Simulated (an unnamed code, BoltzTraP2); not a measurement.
**Strain and the band edges of PbO (invented, started as wurtzite)**

Aim: how do the band edges of PbO (invented, started as wurtzite) move and split under small strains? The cell was relaxed beforehand at this level; its volume lies 37.6 % over that of the starting entry.

Calculated with the unnamed code; DFT PBEsol, scalar-relativistic, plane waves, PAW.

## 1. Set-up

The structure is hexagonal, space group P6_3mc (No. 186). Conventional cell: a = 4.171 Å, b = 4.171 Å, c = 5.595 Å, α = 90.00°, β = 90.00°, γ = 120.00°. Pb has 4 O at 2.34 to 2.45 Å nearest. Nearest to O lie 4 Pb at 2.34 to 2.45 Å. Farther neighbours and most contacts between anions are not listed.

## 2. Tight relaxation

The runs that follow take small differences, which need a base closer to rest than an ordinary relaxation gives.

The input, input.yaml:

```yaml
crystal:
  lattice:
    - [4.1713681945, -3.429e-07, 0.0]
    - [-2.0856838003, 3.6125109964, 0.0]
    - [0.0, 0.0, 5.5948422384]
  atoms:
    - { symbol: Pb, position: [0.3333333333, 0.6666666667, -0.0212893219] }
    - { symbol: Pb, position: [0.6666666667, 0.3333333333, 0.4787106781] }
    - { symbol: O, position: [0.3333333333, 0.6666666667, 0.3962893219] }
    - { symbol: O, position: [0.6666666667, 0.3333333333, 0.8962893219] }
kpoints:
  mp_grid: { grid: [9, 9, 6] }
hamiltonian:
  xc: pbesol
scf:
  occupations: { method: fixed }
output:
  forces: true
  stress: true
  eigenvalues: true
  write_density: true
  write_potential: true
  elf: true
  volumetric_format: npy
relax:
  adjacent_minimum: "off"
  f_tol: 0.001
  max_steps: 60
  cell: { stress_tol: 0.01 }
```

The run is started by

```console
$ dft run input.yaml --threads 2 --pin off --max-ram 5120MiB --backend cpu --events-out ev --progress --plain --runs-dir out
```

Numbers of over 12 decimals in the logs are rounded to 6 here.

The log of the run:

```text
Engine: dft, aarch64-unknown-linux-gnu
Pseudopotentials: kind: paw
Pseudopotential: Pb, paw, valence charge 14, recommended cutoff 420 eV (normal), Pb.paw
Pseudopotential: O, paw, valence charge 6, recommended cutoff 420 eV (normal), O.paw
Functional definition: PBEsol
  exchange = pbesol_x
  correlation = pbesol_c
Crystal: 4 atoms, lattice volume = 84.309 Å³
[...]
cell:  # Å, volume = 84.2469 Å³
    - [4.174851, -3.4318047691829776e-7, 0]
    - [-2.087425, 3.615527, 0]
    - [0, 0, 5.581379]
  atoms:
    - { symbol: Pb, position: [0.333333, 0.666667, -0.021859] }
    - { symbol: Pb, position: [0.666667, 0.333333, 0.478141] }
    - { symbol: O, position: [0.333333, 0.666667, 0.396859] }
    - { symbol: O, position: [0.666667, 0.333333, 0.896859] }
[key lines of the parts left out:]
SCF converged after 6 iterations
Free energy (F): -24630.160452 eV
Fermi energy:    7.911140 eV
P = ⅓ Tr σ = -0.0021 GPa (-0.021 kbar)
```

Wall time 34 s (2 threads of Arm Neoverse V1, shared host); peak memory 0.38 GiB.

The steps of the relaxation:

```
step  energy less that of the first step (eV)  largest force component (eV/Å)  pressure (GPa)  volume (Å³)
   1                                   0.0000                          0.0021            0.00        84.31
   2                                  -0.0001                          0.0021            0.01        84.28
   3                                  -0.0001                          0.0009           -0.02        84.27
   4                                  -0.0002                          0.0002            0.02        84.22
   5                                  -0.0002                          0.0001            0.00        84.25
  6*                                   0.0000                          0.0001            0.00        84.25
```

Relaxation steps marked * repeat the geometry before them on a plane-wave basis chosen anew for their cell, so energy and pressure can jump there.

The run keeps the 12 symmetry operations that it works with, so distortions that break them were not tested.

```
conventional cell, symmetrised  before  after  change
                         a (Å)   4.171  4.175  +0.1 %
                         b (Å)   4.171  4.175  +0.1 %
                         c (Å)   5.595  5.581  -0.2 %
              volume (Å³/atom)   21.08  21.06  -0.1 %
```

The relaxed structure:

```cif
data_structure
_symmetry_space_group_name_H-M 'P 1'
_symmetry_Int_Tables_number 1
_cell_length_a 4.1749
_cell_length_b 4.1749
_cell_length_c 5.5814
_cell_angle_alpha 90.000
_cell_angle_beta 90.000
_cell_angle_gamma 120.000
_cell_volume 84.25
loop_
_atom_site_label
_atom_site_type_symbol
_atom_site_fract_x
_atom_site_fract_y
_atom_site_fract_z
_atom_site_occupancy
Pb1 Pb 0.33333 0.66667 0.97814 1
Pb2 Pb 0.66667 0.33333 0.47814 1
O3 O 0.33333 0.66667 0.39686 1
O4 O 0.66667 0.33333 0.89686 1
```

This step gave:

* free energy: -24630.1605 eV
* pressure: -0.002135 GPa
* energy per atom: -6157.5401 eV
* volume per atom: 21.06 Å³
* VBM k: 0.3333, 0.3333, -0.5
* CBM k: 0, 0.4444, 0.3333
* gap on the ground-state mesh: 1.754 eV
* direct gap on the ground-state mesh: 1.945 eV

The cell shrank by 0.1 % in volume.

## 3. Effective masses

The curvature is taken from levels at small steps around each extremum, in 13 directions and at two step lengths.

The input, input.yaml:

```yaml
crystal:
  lattice:
    - [4.174851257, -3.432e-07, 0.0]
    - [-2.0874253313, 3.6155274172, 0.0]
    - [0.0, 0.0, 5.5813787867]
  atoms:
    - { symbol: Pb, position: [0.3333333333, 0.6666666667, -0.0218594197] }
    - { symbol: Pb, position: [0.6666666667, 0.3333333333, 0.4781405803] }
    - { symbol: O, position: [0.3333333333, 0.6666666667, 0.3968594197] }
    - { symbol: O, position: [0.6666666667, 0.3333333333, 0.8968594197] }
kpoints:
  mp_grid: { grid: [9, 9, 6] }
hamiltonian:
  xc: pbesol
scf:
  occupations: { method: gaussian, width: 0.01 }
  n_extra_bands: 10
output:
  eigenvalues: true
  eigenstates:
    kpoints:
      - [0.0, -0.5, 0.406960153]
      - [0.005315586, -0.502657792, 0.406960153]
      - [0.0, -0.495396568, 0.406960153]
      - [0.0, -0.5, 0.414066585]
      - [0.003758686, -0.498624225, 0.406960153]
      - [0.003758687, -0.505134461, 0.406960153]
      - [0.003758687, -0.501879343, 0.411985159]
      - [0.003758687, -0.501879343, 0.401935146]
      [... 98 more points cut here ...]
checkpoint:
  read: start.run
  write: ck
  compress: false
  write_wavefunctions: false
  write_every: 100000
```

The log of the run:

```text
Warning: checkpoint.read: basis.xc_grid differs: saved 2, current 1 (points along each axis for each point of the dense box; where the key is left out runs that use forces, runs that use the stress, dielectric runs by a finite field, finite-displacement phonons, runs of phonons.displacement_patterns under a GGA or a meta-GGA, phonons by method: dfpt, dielectric runs by the response, runs on support functions, runs on [...]
[...]
--- Band table (eV; the first three rows and the last of 48) ---
  k-point 0: bands = [... 16 lower, 4.8505, 5.6264, 5.6264, 5.6487, 11.6450, 12.5286, 12.5286, 13.2257, ... 6 higher]
  k-point 1: bands = [... 16 lower, 4.9067, 5.5806, 5.5806, 5.8368, 11.4814, 12.5130, 12.5130, 13.1124, ... 6 higher]
  k-point 2: bands = [... 16 lower, 5.4495, 5.4495, 5.6371, 6.2061, 11.2062, 12.5191, 12.5191, 12.6053, ... 6 higher]
  k-point 47: bands = [... 16 lower, 5.4617, 5.4617, 7.9111, 7.9111, 9.8559, 9.8559, 11.2867, 11.2867, ... 6 higher]
[key lines of the parts left out:]
SCF converged after 2 iterations
Free energy (F): -24630.160461 eV
Fermi energy:    8.788123 eV
```

Run time: 16 s. Hardware: 2 threads; peak memory 0.39 GiB; 32 s of CPU time.

This step gave:

* gap: 1.681 eV
* least direct gap at the extrema: 1.945 eV

Principal masses from central differences at 0.008 and 0.03 1/Å; none where several bands meet, where no mass tensor could be fitted or where the gap at the point is too small for a parabola. Band extrema:

```
      band          point      k1      k2     k3  valleys in the zone  degeneracy  E - E_VBM (eV)  direct gap there (eV)  m1 (m_e)  m2 (m_e)  m3 (m_e)  DOS mass of one valley (m_e)  conductivity mass (m_e)  non-parabolicity (1/eV)
conduction  (0,-0.5,0.41)       0    -0.5  0.407                    6           1           1.681                  2.259     0.492      1.81      2.72                          1.34                     1.02                        -
   valence              H  0.3333  0.3333   -0.5                    2           2               0                  1.945         -         -         -                             -                        -                        -
```

The refined gap is 1.681 eV, 73 meV under the value on the ground-state mesh, which misses an extremum. Spin–orbit coupling is left out, and with these heavy atoms it can move the edges and change the masses.

## 4. Strained cell: uniform, +0.5 %

Uniform scaling of the cell gives the volume potentials and the stiffness against it.

The cell differs from the one that the last finished run ended in (a 4.175 → 4.196 Å, b 4.175 → 4.196 Å, c 5.581 → 5.609 Å).

The input, input.yaml:

```yaml
crystal:
  lattice:
    - [4.1957255133, -3.449e-07, 0.0]
    - [-2.097862458, 3.6336050543, 0.0]
    - [0.0, 0.0, 5.6092856806]
  atoms:
    - { symbol: Pb, position: [0.3333333333, 0.6666666667, -0.0218594197] }
    - { symbol: Pb, position: [0.6666666667, 0.3333333333, 0.4781405803] }
    - { symbol: O, position: [0.3333333333, 0.6666666667, 0.3968594197] }
    - { symbol: O, position: [0.6666666667, 0.3333333333, 0.8968594197] }
kpoints:
  mp_grid: { grid: [6, 6, 4] }
hamiltonian:
  xc: pbesol
scf:
  occupations: { method: gaussian, width: 0.01 }
  n_extra_bands: 8
output:
  forces: true
  stress: true
  eigenvalues: true
  eigenstates:
    kpoints:
      - [0.5, 0.5, -0.406960153]
      - [0.0, 0.5, -0.406960153]
      - [0.5, 0.0, -0.406960153]
      - [0.333333333, 0.333333333, 0.5]
  write_potential: true
  volumetric_format: npy
relax:
  adjacent_minimum: "off"
  f_tol: 0.002
  max_steps: 30
```

The log of the run:

```text
[...]
--- Relaxed structure (4 steps of the walk, 4 accepted, 0 SCFs on fresh bases) ---
  F+E_penalty+E_count = -24630.15587675 eV   max|allowed force component| = 7.438e-4 eV/Å
  atoms:
    - { symbol: Pb, position: [0.333333, 0.666667, -0.020592] }
    - { symbol: Pb, position: [0.666667, 0.333333, 0.479408] }
    - { symbol: O, position: [0.333333, 0.666667, 0.395592] }
    - { symbol: O, position: [0.666667, 0.333333, 0.895592] }
[key lines of the parts left out:]
SCF converged after 2 iterations
Free energy (F): -24630.155877 eV
Fermi energy:    8.576538 eV
P = ⅓ Tr σ = -0.9395 GPa (-9.395 kbar)
```

The job ended after 9.9 s (2 threads; peak memory 0.34 GiB).

The steps of the relaxation:

```
step  energy less that of the first step (eV)  largest force component (eV/Å)
   1                                   0.0000                          0.0430
   2                                  -0.0005                          0.0196
   3                                  -0.0006                          0.0007
   4                                  -0.0006                          0.0007
```

Forces are held to the 12 operations that the run works with; a distortion that breaks them can't arise in this run.

Final coordinates:

```xyz
4
Lattice="4.1957 0.0000 0.0000 -2.0979 3.6336 0.0000 0.0000 0.0000 5.6093" Properties=species:S:1:pos:R:3 pbc="T T T"
Pb    0.0000    2.4224   -0.1155
Pb    2.0979    1.2112    2.6891
O     0.0000    2.4224    2.2190
O     2.0979    1.2112    5.0236
```

From the run's Fermi level; bands 1 to 20 are filled. Levels at the listed points:

```
    k1      k2      k3  band 18 (eV)  band 19 (eV)  band 20 (eV)  band 21 (eV)  band 22 (eV)  band 23 (eV)
   0.5     0.5  -0.407        -3.389        -1.817        -1.456        0.8168         1.142         3.612
     0     0.5  -0.407        -3.389        -1.817        -1.456        0.8168         1.142         3.612
   0.5       0  -0.407        -3.389        -1.817        -1.456        0.8168         1.142         3.612
0.3333  0.3333     0.5        -3.284        -0.903        -0.903         1.087         1.087         2.491
```

The pressure is -0.94 GPa.

## 5. Strained cell: uniform, -0.5 %

The opposite sign, so that central differences cancel the even orders.

The cell differs from the one that the last finished run ended in (a 4.196 → 4.154 Å, b 4.196 → 4.154 Å, c 5.609 → 5.553 Å).

input.yaml, as its differences from that of step 4:

```diff
@@ -2,5 +2,5 @@
   lattice:
-    - [4.1957255133, -3.449e-07, 0.0]
-    - [-2.097862458, 3.6336050543, 0.0]
-    - [0.0, 0.0, 5.6092856806]
+    - [4.1539770008, -3.415e-07, 0.0]
+    - [-2.0769882047, 3.5974497801, 0.0]
+    - [0.0, 0.0, 5.5534718928]
   atoms:
```

The log of the run:

```text
[...]
Crystal: 4 atoms, lattice volume = 82.990 Å³
Basis set: ecut = 420 eV, 1621 PW (Γ), exchange–correlation on 60×60×80 points (8 copies of the dense FFT grid, shifted against one another)
Bands: 28, of which v1, the nominal top of the filled ones, is band 20 counted from 1 (19 counted from 0)
Symmetry: 12 space group operations
[...]
--- Relaxed structure (3 steps of the walk, 3 accepted, 0 SCFs on fresh bases) ---
  F+E_penalty+E_count = -24630.15569105 eV   max|allowed force component| = 4.928e-4 eV/Å
  atoms:
    - { symbol: Pb, position: [0.333333, 0.666667, -0.022848] }
    - { symbol: Pb, position: [0.666667, 0.333333, 0.477152] }
    - { symbol: O, position: [0.333333, 0.666667, 0.397848] }
    - { symbol: O, position: [0.666667, 0.333333, 0.897848] }
[key lines of the parts left out:]
SCF converged after 5 iterations
Free energy (F): -24630.155691 eV
Fermi energy:    9.021341 eV
P = ⅓ Tr σ = 1.0342 GPa (10.342 kbar)
```

Elapsed: 8.2 s, on 2 threads; peak memory 0.34 GiB.

The steps of the relaxation:

```
step  energy less that of the first step (eV)  largest force component (eV/Å)
   1                                   0.0000                          0.0366
   2                                  -0.0003                          0.0167
   3                                  -0.0004                          0.0005
```

Forces are held to the 12 operations that the run works with; a distortion that breaks them can't arise in this run.

The relaxed structure:

```cif
data_structure
_symmetry_space_group_name_H-M 'P 1'
_symmetry_Int_Tables_number 1
_cell_length_a 4.1540
_cell_length_b 4.1540
_cell_length_c 5.5535
_cell_angle_alpha 90.000
_cell_angle_beta 90.000
_cell_angle_gamma 120.000
_cell_volume 82.99
loop_
_atom_site_label
_atom_site_type_symbol
_atom_site_fract_x
_atom_site_fract_y
_atom_site_fract_z
_atom_site_occupancy
Pb1 Pb 0.33333 0.66667 0.97715 1
Pb2 Pb 0.66667 0.33333 0.47715 1
O3 O 0.33333 0.66667 0.39785 1
O4 O 0.66667 0.33333 0.89785 1
```

From the run's Fermi level; bands 1 to 20 are filled. Levels at the listed points:

```
    k1      k2      k3  band 18 (eV)  band 19 (eV)  band 20 (eV)  band 21 (eV)  band 22 (eV)  band 23 (eV)
   0.5     0.5  -0.407        -3.505        -1.844        -1.469        0.7758         1.121         3.577
     0     0.5  -0.407        -3.505        -1.844        -1.469        0.7758         1.121         3.577
   0.5       0  -0.407        -3.505        -1.844        -1.469        0.7758         1.121         3.577
0.3333  0.3333     0.5        -3.391       -0.8693       -0.8693         1.036         1.036         2.484
```

The pressure is 1.03 GPa.

## 6. Strained cell: along x, +0.5 %

A stretch along x gives the potentials and stresses for that axis.

The cell differs from the one that the last finished run ended in (a 4.154 → 4.196 Å, b 4.154 → 4.180 Å, c 5.553 → 5.581 Å).

input.yaml, as its differences from that of step 5:

```diff
@@ -2,5 +2,5 @@
   lattice:
-    - [4.1539770008, -3.415e-07, 0.0]
-    - [-2.0769882047, 3.5974497801, 0.0]
-    - [0.0, 0.0, 5.5534718928]
+    - [4.1957255133, -3.432e-07, 0.0]
+    - [-2.097862458, 3.6155274172, 0.0]
+    - [0.0, 0.0, 5.5813787867]
   atoms:
```

The log of the run:

```text
[...]
--- Relaxed structure (4 steps of the walk, 4 accepted, 0 SCFs on fresh bases) ---
  F+E_penalty+E_count = -24630.15916833 eV   max|allowed force component| = 3.239e-4 eV/Å
  atoms:
    - { symbol: Pb, position: [0.332629, 0.665258, -0.021707] }
    - { symbol: Pb, position: [0.667371, 0.334742, 0.478293] }
    - { symbol: O, position: [0.333973, 0.667945, 0.396707] }
    - { symbol: O, position: [0.666027, 0.332055, 0.896707] }
[key lines of the parts left out:]
SCF converged after 6 iterations
Free energy (F): -24630.159168 eV
Fermi energy:    8.717643 eV
P = ⅓ Tr σ = -0.3516 GPa (-3.516 kbar)
```

It took 20 s on 2 threads; peak memory 0.37 GiB; 38 s of CPU time.

The steps of the relaxation:

```
step  energy less that of the first step (eV)  largest force component (eV/Å)
   1                                   0.0000                          0.0147
   2                                   0.0000                          0.0101
   3                                  -0.0001                          0.0038
   4                                  -0.0001                          0.0003
```

Forces are held to the 4 operations that the run works with; a distortion that breaks them can't arise in this run.

Final coordinates:

```xyz
4
Lattice="4.1957 0.0000 0.0000 -2.0979 3.6155 0.0000 0.0000 0.0000 5.5814" Properties=species:S:1:pos:R:3 pbc="T T T"
Pb    0.0000    2.4053   -0.1212
Pb    2.0979    1.2103    2.6695
O     0.0000    2.4150    2.2142
O     2.0979    1.2006    5.0049
```

From the run's Fermi level; bands 1 to 20 are filled. Levels at the listed points:

```
    k1      k2      k3  band 18 (eV)  band 19 (eV)  band 20 (eV)  band 21 (eV)  band 22 (eV)  band 23 (eV)
   0.5     0.5  -0.407        -3.414        -1.809        -1.443        0.7981         1.125         3.614
     0     0.5  -0.407        -3.412        -1.832        -1.473        0.8215         1.168         3.585
   0.5       0  -0.407        -3.414        -1.809        -1.443        0.7981         1.125         3.614
0.3333  0.3333     0.5        -3.304        -0.883        -0.883         1.067         1.067         2.496
```

## 7. Strained cell: along x, -0.5 %

The same strain reversed: the difference of the two runs gives the linear term.

The cell differs from the one that the last finished run ended in (a 4.196 → 4.154 Å, b 4.180 → 4.170 Å, γ 120.1 → 119.9°).

input.yaml, as its differences from that of step 6:

```diff
@@ -2,4 +2,4 @@
   lattice:
-    - [4.1957255133, -3.432e-07, 0.0]
-    - [-2.097862458, 3.6155274172, 0.0]
+    - [4.1539770008, -3.432e-07, 0.0]
+    - [-2.0769882047, 3.6155274172, 0.0]
     - [0.0, 0.0, 5.5813787867]
```

The log of the run:

```text
[...]
Crystal: 4 atoms, lattice volume = 83.826 Å³
Basis set: ecut = 420 eV, 1625 PW (Γ), exchange–correlation on 60×60×80 points (8 copies of the dense FFT grid, shifted against one another)
Bands: 28, of which v1, the nominal top of the filled ones, is band 20 counted from 1 (19 counted from 0)
Symmetry: 4 space group operations
[...]
--- Relaxed structure (3 steps of the walk, 3 accepted, 0 SCFs on fresh bases) ---
  F+E_penalty+E_count = -24630.15937079 eV   max|allowed force component| = 1.423e-3 eV/Å
  atoms:
    - { symbol: Pb, position: [0.334032, 0.668065, -0.021808] }
    - { symbol: Pb, position: [0.665968, 0.331935, 0.478192] }
    - { symbol: O, position: [0.332806, 0.665612, 0.396808] }
    - { symbol: O, position: [0.667194, 0.334388, 0.896808] }
[key lines of the parts left out:]
SCF converged after 6 iterations
Free energy (F): -24630.159371 eV
Fermi energy:    8.859383 eV
P = ⅓ Tr σ = 0.3702 GPa (3.702 kbar)
```

The job ended after 16 s (2 threads; peak memory 0.37 GiB).

Step by step:

```
step  energy less that of the first step (eV)  largest force component (eV/Å)
   1                                   0.0000                          0.0161
   2                                  -0.0001                          0.0103
   3                                  -0.0001                          0.0014
```

Forces are held to the 4 operations that the run works with; a distortion that breaks them can't arise in this run.

Final coordinates:

```xyz
4
Lattice="4.1540 0.0000 0.0000 -2.0770 3.6155 0.0000 0.0000 0.0000 5.5814" Properties=species:S:1:pos:R:3 pbc="T T T"
Pb    0.0000    2.4154   -0.1217
Pb    2.0770    1.2001    2.6690
O     0.0000    2.4065    2.2147
O     2.0770    1.2090    5.0054
```

From the run's Fermi level; bands 1 to 20 are filled. Levels at the listed points:

```
    k1      k2      k3  band 18 (eV)  band 19 (eV)  band 20 (eV)  band 21 (eV)  band 22 (eV)  band 23 (eV)
   0.5     0.5  -0.407         -3.46        -1.835        -1.466        0.8114         1.154          3.59
     0     0.5  -0.407        -3.462        -1.812        -1.435        0.7883         1.114         3.618
   0.5       0  -0.407         -3.46        -1.835        -1.466        0.8114         1.154          3.59
0.3333  0.3333     0.5        -3.352       -0.8731       -0.8731         1.072         1.072         2.499
```

(Continued in part 2 of 2.)

[Launcher and loader lines and one remark on files are left out of these logs.]

[Logs are printed without paths, hosts, clocks, repeated set-up lines and the standing remarks that a program may print on its own settings, such as how far it seeks lower states.]

[Hosts, paths, dates, database ids (printed as entryN), source tags and the programs' standing remarks are cut or masked in the printed files.]
